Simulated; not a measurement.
# Cl on Ir(100): change of the work function

Wanted: Δφ(θ) for Cl/Ir(100), starting from the hollow site.

Main program and level: unnamed code; plane-wave DFT, PBEsol, built-in PAW, in the first sound run; inputs show where later runs differ.

This is a report of a sequence of runs, with most program output left out.

## 1. Set-up

The cell holds 4 atoms: 4 Ir. Cell: a = 2.715 Å, b = 2.715 Å, c = 23.760 Å, α = 90.0°, β = 90.0°, γ = 90.0°. Vacuum lies along c.

## 2. The clean slab

The bare slab comes first, as the zero from which every change is counted. The two lowest layers are held at bulk places and the upper ones relax. The dipole correction removes the false field that a one-sided slab makes across the periodic vacuum, so each face gets a flat vacuum level of its own.

input.yaml reads:

```yaml
crystal:
  lattice:
    - [2.7152900398, 0.0, 0.0]
    - [0.0, 2.7152900398, 0.0]
    - [0.0, 0.0, 23.76]
  atoms:
    - { symbol: Ir, position: [0.5, 0.5, 0.3787878788] }
    - { symbol: Ir, position: [0.0, 0.0, 0.4595959596] }
    - { symbol: Ir, position: [0.5, 0.5, 0.5404040404] }
    - { symbol: Ir, position: [0.0, 0.0, 0.6212121212] }
kpoints:
  mp_grid: { grid: [11, 11, 1] }
hamiltonian:
  xc: pbesol
scf:
  occupations: { method: fermi_dirac, width: 0.1 }
  convergence: { dr2_threshold: 1.0e-08 }
efield:
  axis: 3
  dipole_correction: true
  ramp_position: 0.97
  ramp_width: 0.06
relax:
  f_tol: 0.02
  max_steps: 60
  constraints: [{ sites: [0, 1] }]
output:
  write_potential: true
  write_density: true
  volumetric_format: npy
```

Run with:

```
$ dft run input.yaml --threads 4 --pin off --max-ram 12288MiB --backend cpu --events-out ev --progress --plain --runs-dir out
```

Run time: 16 s. Hardware: 4 threads of Arm Neoverse V2, shared host; peak memory 0.47 GiB; 59 s of CPU time.

Relaxation path:

```tsv
step	energy less that of the first step (eV)	largest force component (eV/Å)
1	0.0000	1.0644
2	-0.0012	1.3071
3	-0.0584	0.1109
4	-0.0588	0.0029
```

Forces are held to the 8 operations that the run works with; a distortion that breaks them can't arise in this run.

The atoms that moved most (Å):

```tsv
atom	dx	dy	dz	length
Ir4	0.000	0.000	-0.100	0.100
```

The relaxed structure:

```xyz
4
Lattice="2.7153 0.0000 0.0000 0.0000 2.7153 0.0000 0.0000 0.0000 23.7600" Properties=species:S:1:pos:R:3
Ir    1.3576    1.3576    9.0000
Ir    0.0000    0.0000   10.9200
Ir    1.3576    1.3576   12.8449
Ir    0.0000    0.0000   14.6602
```

Numbers from this step:

- energy at zero smearing: -47192.9470 eV
- work function, upper face: 5.665 eV
- dipole along the normal: 7.06e-4 e·Å

Running mean over 1.92 Å of the planar mean; the ramp of the sawtooth is left out. Table of electron's electrostatic potential energy less the Fermi level by z:

```tsv
z (Å)	electron's electrostatic potential energy less the Fermi level (eV)
3.0	5.68
3.5	5.68
4.0	5.68
4.5	5.68
5.0	5.68
5.5	5.67
6.0	5.63
6.5	5.48
7.0	4.87
7.5	2.35
8.0	-3.39
8.5	-9.40
9.0	-12.2
9.5	-12.9
10.0	-13.1
10.5	-13.2
11.0	-13.4
11.5	-13.4
12.0	-13.5
12.5	-13.6
13.0	-13.9
13.5	-14.5
14.0	-14.3
14.5	-13.1
15.0	-10.9
15.5	-5.58
16.0	0.756
16.5	4.38
17.0	5.34
17.5	5.59
18.0	5.65
18.5	5.66
19.0	5.66
19.5	5.67
20.0	5.67
20.5	5.67
```

The relaxation took 4 steps and lowered the energy by 0.059 eV; the largest force on the free atoms ends at 0.0029 eV/Å.

The work function of the upper face is 5.67 eV.

## 3. The covered slab, k-mesh 4×4×1, coverage 0.111 ML

System of this step: Cl/Ir(100). The cell holds 37 atoms: 36 Ir and 1 Cl. Cell: a = 8.146 Å, b = 8.146 Å, c = 25.341 Å, α = 90.0°, β = 90.0°, γ = 90.0°. Vacuum lies along c.

The clean slab as it ended is repeated in the plane and the adsorbate is set on one face; the cell's size fixes the coverage, and the k-mesh shrinks with it to keep the sampling density about even. Adsorbate and upper layers relax, since the dipole depends on the height.

input.yaml reads:

```yaml
crystal:
  lattice:
    - [8.1458701194, 0.0, 0.0]
    - [0.0, 8.1458701194, 0.0]
    - [0.0, 0.0, 25.3406435577]
  atoms:
    - { symbol: Ir, position: [0.1666666667, 0.1666666667, 0.3551606722] }
    - { symbol: Ir, position: [0.0, 0.0, 0.4309282823] }
    - { symbol: Ir, position: [0.1666666667, 0.1666666667, 0.5068906401] }
    - { symbol: Ir, position: [0.0, 0.0, 0.5785267891] }
    - { symbol: Ir, position: [0.1666666667, 0.5, 0.3551606722] }
    - { symbol: Ir, position: [0.0, 0.3333333333, 0.4309282823] }
    - { symbol: Ir, position: [0.1666666667, 0.5, 0.5068906401] }
    - { symbol: Ir, position: [0.0, 0.3333333333, 0.5785267891] }
[... 25 atom lines left out ...]
    - { symbol: Ir, position: [0.6666666667, 0.6666666667, 0.4309282823] }
    - { symbol: Ir, position: [0.8333333333, 0.8333333333, 0.5068906401] }
    - { symbol: Ir, position: [0.6666666667, 0.6666666667, 0.5785267891] }
    - { symbol: Cl, position: [0.1666666667, 0.1666666667, 0.6448393278] }
kpoints:
  mp_grid: { grid: [4, 4, 1] }
hamiltonian:
  xc: pbesol
scf:
  occupations: { method: fermi_dirac, width: 0.1 }
  convergence: { dr2_threshold: 1.0e-08 }
efield:
  axis: 3
  dipole_correction: true
  ramp_position: 0.97
  ramp_width: 0.06
relax:
  f_tol: 0.02
  max_steps: 60
  constraints:
    - { sites: [0, 1, 4, 5, 8, 9, 12, 13, 16, 17, 20, 21, 24, 25, 28, 29, 32, 33] }
output:
  bader: true
  write_potential: true
  write_density: true
  volumetric_format: npy
```

Wall time 12 min (4 threads); peak memory 8.9 GiB.

This run has no spin polarisation although its electron count is odd.

Step by step:

```tsv
step	energy less that of the first step (eV)	largest force component (eV/Å)
1	0.0000	0.6992
2	-0.0954	0.3978
3	-0.1293	0.0340
4	-0.1297	0.0065
```

The run keeps the 8 symmetry operations that it works with, so distortions that break them were not tested.

The atoms that moved most (Å):

```tsv
atom	dx	dy	dz	length
Ir4	-0.039	-0.039	0.019	0.058
Ir8	-0.039	0.039	0.019	0.058
Ir16	0.039	-0.039	0.019	0.058
Ir20	0.039	0.039	0.019	0.058
Cl37	0.000	0.000	-0.046	0.046
Ir35	0.010	0.010	0.010	0.017
Ir23	-0.010	0.010	0.010	0.017
Ir31	0.010	-0.010	0.010	0.017
```

Final coordinates:

```
Ir Cl
1.0
     8.14587    0.00000    0.00000
     0.00000    8.14587    0.00000
     0.00000    0.00000   25.34064
Ir Cl
36 1
Direct
  0.16667 0.16667 0.35516
  0.00000 0.00000 0.43093
  0.16667 0.16667 0.50683
  0.99526 0.99526 0.57926
  0.16667 0.50000 0.35516
  0.00000 0.33333 0.43093
  0.16667 0.49950 0.50625
  0.99526 0.33807 0.57926
  0.16667 0.83333 0.35516
  0.00000 0.66667 0.43093
  0.16667 0.83383 0.50625
  0.00069 0.66667 0.57865
  0.50000 0.16667 0.35516
  0.33333 0.00000 0.43093
  0.49950 0.16667 0.50625
  0.33807 0.99526 0.57926
  0.50000 0.50000 0.35516
  0.33333 0.33333 0.43093
  0.49882 0.49882 0.50729
  0.33807 0.33807 0.57926
  0.50000 0.83333 0.35516
  0.33333 0.66667 0.43093
  0.49882 0.83451 0.50729
  0.33264 0.66667 0.57865
  0.83333 0.16667 0.35516
  0.66667 0.00000 0.43093
  0.83383 0.16667 0.50625
  0.66667 0.00069 0.57865
  0.83333 0.50000 0.35516
  0.66667 0.33333 0.43093
  0.83451 0.49882 0.50729
  0.66667 0.33264 0.57865
  0.83333 0.83333 0.35516
  0.66667 0.66667 0.43093
  0.83451 0.83451 0.50729
  0.66667 0.66667 0.57850
  0.16667 0.16667 0.64304
```

This step gave:

| Property | Result |
| --- | --- |
| energy at zero smearing | -425799.4034 eV |
| work function, upper face | 5.318 eV |
| work function, lower face | 5.683 eV |
| dipole along the normal | 0.1339 e·Å |
| step between the vacuum levels | -0.3651 eV |

Running mean over 1.92 Å of the planar mean; the ramp of the sawtooth is left out. Electron's electrostatic potential energy less the Fermi level against z:

z (Å), electron's electrostatic potential energy less the Fermi level (eV) and a bar from the least value:
```
      3.5        5.7 ##############################
      4.0        5.7 ##############################
      4.5        5.7 ##############################
      5.0        5.7 ##############################
      5.5        5.7 ##############################
      6.0        5.6 ##############################
      6.5        5.5 ##############################
      7.0        4.9 #############################
      7.5        2.4 #########################
      8.0       -3.4 ################
      8.5       -9.4 #######
      9.0      -12.2 ###
      9.5      -12.9 ##
     10.0      -13.1 ##
     10.5      -13.2 ##
     11.0      -13.4 #
     11.5      -13.4 #
     12.0      -13.5 #
     12.5      -13.6 #
     13.0      -13.9 #
     13.5      -14.3 
     14.0      -14.2 
     14.5      -13.2 ##
     15.0      -11.3 ####
     15.5       -6.6 ############
     16.0       -0.6 #####################
     16.5        3.0 ##########################
     17.0        4.2 ############################
     17.5        4.9 #############################
     18.0        5.2 #############################
     18.5        5.3 #############################
     19.0        5.3 #############################
     19.5        5.3 #############################
     20.0        5.3 #############################
     20.5        5.3 #############################
     21.0        5.3 #############################
     21.5        5.3 #############################
     22.0        5.3 #############################
```

The relaxation took 4 steps and lowered the energy by 0.13 eV; the largest force on the free atoms ends at 0.0065 eV/Å.

The covered face has 5.32 eV, -0.35 eV against the clean one; the bare back face has moved by +0.00 eV, a measure of how thin the slab is.

## 4. Adsorbate added, k-mesh 6×6×1, coverage 0.25 ML

System of this step: Cl/Ir(100). The cell holds 17 atoms: 16 Ir and 1 Cl. Its edges and angles: a = 5.431 Å, b = 5.431 Å, c = 25.341 Å, α = 90.0°, β = 90.0°, γ = 90.0°. Vacuum lies along c.

Another coverage, to see how the dipoles act on each other as their distance changes.

input.yaml reads:

```yaml
crystal:
  lattice:
    - [5.4305800796, 0.0, 0.0]
    - [0.0, 5.4305800796, 0.0]
    - [0.0, 0.0, 25.3406435577]
  atoms:
    - { symbol: Ir, position: [0.25, 0.25, 0.3551606722] }
    - { symbol: Ir, position: [0.0, 0.0, 0.4309282823] }
    - { symbol: Ir, position: [0.25, 0.25, 0.5068906401] }
    - { symbol: Ir, position: [0.0, 0.0, 0.5785267891] }
    - { symbol: Ir, position: [0.25, 0.75, 0.3551606722] }
    - { symbol: Ir, position: [0.0, 0.5, 0.4309282823] }
    - { symbol: Ir, position: [0.25, 0.75, 0.5068906401] }
    - { symbol: Ir, position: [0.0, 0.5, 0.5785267891] }
    - { symbol: Ir, position: [0.75, 0.25, 0.3551606722] }
    - { symbol: Ir, position: [0.5, 0.0, 0.4309282823] }
    - { symbol: Ir, position: [0.75, 0.25, 0.5068906401] }
    - { symbol: Ir, position: [0.5, 0.0, 0.5785267891] }
    - { symbol: Ir, position: [0.75, 0.75, 0.3551606722] }
    - { symbol: Ir, position: [0.5, 0.5, 0.4309282823] }
    - { symbol: Ir, position: [0.75, 0.75, 0.5068906401] }
    - { symbol: Ir, position: [0.5, 0.5, 0.5785267891] }
    - { symbol: Cl, position: [0.25, 0.25, 0.6448393278] }
kpoints:
  mp_grid: { grid: [6, 6, 1] }
hamiltonian:
  xc: pbesol
scf:
  occupations: { method: fermi_dirac, width: 0.1 }
  convergence: { dr2_threshold: 1.0e-08 }
efield:
  axis: 3
  dipole_correction: true
  ramp_position: 0.97
  ramp_width: 0.06
relax:
  f_tol: 0.02
  max_steps: 60
  constraints: [{ sites: [0, 1, 4, 5, 8, 9, 12, 13] }]
output:
  bader: true
  dos: { projected: true, e_range: [-8, 4] }
  write_potential: true
  write_density: true
  volumetric_format: npy
  elf: true
```

The job ended after 4.1 min (4 threads; peak memory 3.1 GiB; 16 min of CPU time).

The steps of the relaxation:

```tsv
step	energy less that of the first step (eV)	largest force component (eV/Å)
1	0.0000	0.9879
2	-0.0682	0.5406
3	-0.0943	0.0706
4	-0.0949	0.0304
5	-0.0951	0.0068
```

Forces are held to the 8 operations that the run works with; a distortion that breaks them can't arise in this run.

The atoms that moved most (Å):

```tsv
atom	dx	dy	dz	length
Ir15	0.000	0.000	0.054	0.054
Cl17	0.000	0.000	-0.054	0.054
Ir12	0.016	-0.016	0.019	0.030
Ir4	-0.016	-0.016	0.019	0.030
Ir16	0.016	0.016	0.019	0.030
Ir8	-0.016	0.016	0.019	0.030
Ir3	0.000	0.000	-0.026	0.026
Ir11	0.000	0.000	-0.025	0.025
```

Final coordinates:

```xyz
17
Lattice="5.4306 0.0000 0.0000 0.0000 5.4306 0.0000 0.0000 0.0000 25.3406" Properties=species:S:1:pos:R:3
Ir    1.3576    1.3576    9.0000
Ir    0.0000    0.0000   10.9200
Ir    1.3576    1.3576   12.8187
Ir   -0.0164   -0.0164   14.6793
Ir    1.3576    4.0729    9.0000
Ir    0.0000    2.7153   10.9200
Ir    1.3576    4.0729   12.8203
Ir   -0.0164    2.7316   14.6793
Ir    4.0729    1.3576    9.0000
Ir    2.7153    0.0000   10.9200
Ir    4.0729    1.3576   12.8203
Ir    2.7316   -0.0164   14.6793
Ir    4.0729    4.0729    9.0000
Ir    2.7153    2.7153   10.9200
Ir    4.0729    4.0729   12.8994
Ir    2.7316    2.7316   14.6793
Cl    1.3576    1.3576   16.2867
```

Numbers from this step:

- energy at zero smearing: -189834.5770 eV
- work function, upper face: 4.845 eV
- work function, lower face: 5.681 eV
- dipole along the normal: 0.1363 e·Å
- step between the vacuum levels: -0.8360 eV

The density of states has structure finer than the step of the table below, so its rows give means over 0.25 eV, whole bins alone (the curve runs from -8 to 1.98 eV). Peaks (eV: height): -5.560: 34.8, -3.520: 48.4, -3.430: 45.2, -3.130: 52.9, -2.920: 44.3, -2.110: 47.1, -2.050: 43.3.

The density of states by energy, zero at the Fermi level; means over each step:

```tsv
energy (eV)	density of states (states/eV a cell)
-7.75	10.2
-7.50	11.4
-7.25	12.9
-7.00	16.4
-6.75	15.3
-6.50	18.0
-6.25	14.5
-6.00	17.4
-5.75	19.7
-5.50	20.9
-5.25	12.4
-5.00	17.0
-4.75	16.7
-4.50	20.5
-4.25	16.7
-4.00	18.3
-3.75	18.2
-3.50	35.1
-3.25	19.0
-3.00	22.6
-2.75	14.9
-2.50	13.8
-2.25	23.5
-2.00	24.4
-1.75	18.0
-1.50	21.4
-1.25	19.9
-1.00	20.2
-0.75	21.3
-0.50	18.1
-0.25	21.6
0.00	22.7
0.25	17.8
0.50	19.0
0.75	22.5
1.00	22.2
1.25	13.7
1.50	10.1
1.75	5.01
```

Projected DOS per atom over height of the atomic layer and energy from the Fermi level. Layers: Ir4 Ir4 Ir4 Ir4 Cl from below.

Ten even steps from '0' (0.16 states/eV) to '9' (1.92 states/eV), each cell a mean:
```
10010
33330
57761
54550
95470
94360
84370
65480
94360
94380
62260
76670
67960
45541
55442
44434
35545
36536
26625
15628
03528
02214
```
Columns: height of the atomic layer (Å) from 9 to 16.3 (not evenly spaced); rows upwards: energy from the Fermi level (eV) from -7.96 to 1.95.

ELF in the ca plane at fractional y = 0.250, with atoms of Ir and Cl within 0.2 Å of it. It is the smooth field of the valence electrons, not physical close to the nuclei.

Ten even steps from '0' (0.00) to '9' (0.89), each cell a mean:
```
23333323333333333333332111100000000000000000
22356533322333564333332100000000000000000000
23576763211236767422222100000000000000000000
23674663211236647522221100000000000000000000
22467753222235776332222100000000000000000000
22344323333333443233332100000000000000000000
23443333333333333333332222210000000000000000
23333323333333333333323577753100000000000000
22356533322333564332226899986310000000000000
23576763211236667432137867997410000000000000
23674664211247647531137746998410000000000000
22467753222235776332127889997410000000000000
22344323333332343233224789874200000000000000
23443323333333333333332345431000000000000000
```
Columns run along c (16.0 Å, from fractional 0.30 to 0.93 of the cell), rows up along a (5.4 Å). Atoms in or near the plane, at fractional coordinates: Ir at (0.36, 0.25), Ir at (0.51, 0.25), Ir at (0.36, 0.75), Ir at (0.51, 0.75), Cl at (0.64, 0.25).

Electrostatic potential energy in the ca plane at fractional y = 0.250, with atoms of Ir and Cl within 0.2 Å of it. With pseudopotentials it is smooth inside the atoms' cores, unlike the true potential.

Ten even steps from '0' (-63 eV) to '9' (10 eV), each cell a mean:
```
99987889999998878999999999999999999999999999
99743368999986324799999999999999999999999999
98510037999973001589999999999999999999999999
98400027999972000589999999999999999999999999
99620148999984102689999999999999999999999999
99875689999997657899999999999999999999999999
99998899988999888999899999999999999999999999
99987889999998878999999989999999999999999999
99743368999986324799998655799999999999999999
98510037999973001589997312589999999999999999
98400027999972000589996211489999999999999999
99620148999984102689998423699999999999999999
99875689999997657899999877899999999999999999
99998899988999888999899999999999999999999999
```
Columns run along c (16.0 Å, from fractional 0.30 to 0.93 of the cell; values clipped at the 3rd and 97th percentile), rows up along a (5.4 Å). Atoms in or near the plane, at fractional coordinates: Ir at (0.36, 0.25), Ir at (0.51, 0.25), Ir at (0.36, 0.75), Ir at (0.51, 0.75), Cl at (0.64, 0.25).

Valence density in the ca plane at fractional y = 0.250, with atoms of Ir and Cl within 0.2 Å of it. It is the smooth field of the valence electrons, not physical close to the nuclei.

Ten steps, logarithmic in the rise over the least value, from '0' (0.0 e/Å³) to '9' (8.9 e/Å³), each cell a mean:
```
01344433333333444333332110000000000000000000
12467754333345786433322100000000000000000000
13699975322347999632221100000000000000000000
13799985322358999642211000000000000000000000
12589864322347898532221100000000000000000000
12356543333334565433322110000000000000000000
01234333333333343333332211000000000000000000
01344433333333444333333333210000000000000000
12467754333345776433334565421000000000000000
13699975322357999632235656641000000000000000
13799985322358999642235645641000000000000000
12589864322347898532234666531000000000000000
12356543333334565333333454320000000000000000
01234333333333343333332222100000000000000000
```
Columns run along c (16.0 Å, from fractional 0.30 to 0.93 of the cell), rows up along a (5.4 Å). Atoms in or near the plane, at fractional coordinates: Ir at (0.36, 0.25), Ir at (0.51, 0.25), Ir at (0.36, 0.75), Ir at (0.51, 0.75), Cl at (0.64, 0.25).

The relaxation took 5 steps and lowered the energy by 0.095 eV; the largest force on the free atoms ends at 0.0068 eV/Å.

By hand: a sheet of dipoles makes a step −p/(ε₀A) in the electron's potential. With e/ε₀ = 180.95 V·Å, p = 0.1363 e·Å and A = 29.49 Å², that is −180.95 × (0.1363) / 29.49 = -0.836 eV, and the two vacuum levels of the run differ by -0.836 eV.

The covered face has 4.85 eV, -0.82 eV against the clean one; the bare back face has moved by -0.00 eV, a measure of how thin the slab is.

## 5. Adsorbate added, k-mesh 6×6×1, coverage 0.5 ML

System of this step: Cl/Ir(100). The cell holds 18 atoms: 16 Ir and 2 Cl. Cell: a = 5.431 Å, b = 5.431 Å, c = 25.341 Å, α = 90.0°, β = 90.0°, γ = 90.0°. Vacuum lies along c.

Edit input.yaml of step 4 so:

```diff
@@ -23,2 +23,3 @@
     - { symbol: Cl, position: [0.25, 0.25, 0.6448393278] }
+    - { symbol: Cl, position: [0.75, 0.75, 0.6448393278] }
 kpoints:
@@ -45,2 +46 @@
   volumetric_format: npy
-  elf: true
```

Wall time 3.5 min (4 threads); peak memory 3.2 GiB; 14 min of CPU time.

This run has no spin polarisation, although Ir can carry a moment.

Relaxation path:

```tsv
step	energy less that of the first step (eV)	largest force component (eV/Å)
1	0.0000	1.4403
2	-0.0644	0.9107
3	-0.1189	0.0309
4	-0.1192	0.0091
```

The run keeps the 16 symmetry operations that it works with, so distortions that break them were not tested.

The atoms that moved most (Å):

```tsv
atom	dx	dy	dz	length
Ir7	0.000	0.000	-0.057	0.057
Ir11	0.000	0.000	-0.057	0.057
Cl18	0.000	0.000	0.045	0.045
Cl17	0.000	0.000	0.045	0.045
Ir15	0.000	0.000	0.032	0.032
Ir3	0.000	0.000	0.032	0.032
Ir12	0.000	0.000	0.029	0.029
Ir16	0.000	0.000	0.029	0.029
```

Final coordinates:

```cif
data_structure
_symmetry_space_group_name_H-M 'P 1'
_symmetry_Int_Tables_number 1
_cell_length_a 5.4306
_cell_length_b 5.4306
_cell_length_c 25.3406
_cell_angle_alpha 90.000
_cell_angle_beta 90.000
_cell_angle_gamma 90.000
_cell_volume 747.33
loop_
_atom_site_label
_atom_site_type_symbol
_atom_site_fract_x
_atom_site_fract_y
_atom_site_fract_z
_atom_site_occupancy
Ir1 Ir 0.25000 0.25000 0.35516 1
Ir2 Ir 0.00000 0.00000 0.43093 1
Ir3 Ir 0.25000 0.25000 0.50814 1
Ir4 Ir 0.00000 0.00000 0.57965 1
Ir5 Ir 0.25000 0.75000 0.35516 1
Ir6 Ir 0.00000 0.50000 0.43093 1
Ir7 Ir 0.25000 0.75000 0.50464 1
Ir8 Ir 0.00000 0.50000 0.57965 1
Ir9 Ir 0.75000 0.25000 0.35516 1
Ir10 Ir 0.50000 0.00000 0.43093 1
Ir11 Ir 0.75000 0.25000 0.50464 1
Ir12 Ir 0.50000 0.00000 0.57965 1
Ir13 Ir 0.75000 0.75000 0.35516 1
Ir14 Ir 0.50000 0.50000 0.43093 1
Ir15 Ir 0.75000 0.75000 0.50814 1
Ir16 Ir 0.50000 0.50000 0.57965 1
Cl17 Cl 0.25000 0.25000 0.64661 1
Cl18 Cl 0.75000 0.75000 0.64661 1
```

The relaxation took 4 steps and lowered the energy by 0.12 eV; the largest force on the free atoms ends at 0.0091 eV/Å.

The covered face has 4.38 eV, -1.29 eV against the clean one; the bare back face has moved by -0.03 eV, a measure of how thin the slab is.

(Part 1 of 2 ends here.)

[Logs are printed without paths, hosts, clocks, repeated set-up lines and the standing remarks that a program may print on its own settings, such as how far it seeks lower states.]

[Hosts, paths, dates, database ids (printed as entryN), source tags and the programs' standing remarks are cut or masked in the printed files.]

[Maps of the electrostatic potential energy from the program leave out the sawtooth potential of an applied field or a dipole correction, so their vacuum need not be flat; planar profiles and work functions include it.]

[The density of states shown here was stored with 400 of the rows of the run's finer table, so its peaks can read low, often by over a quarter, or be missed, and its means over a window can be off by a tenth or more.]
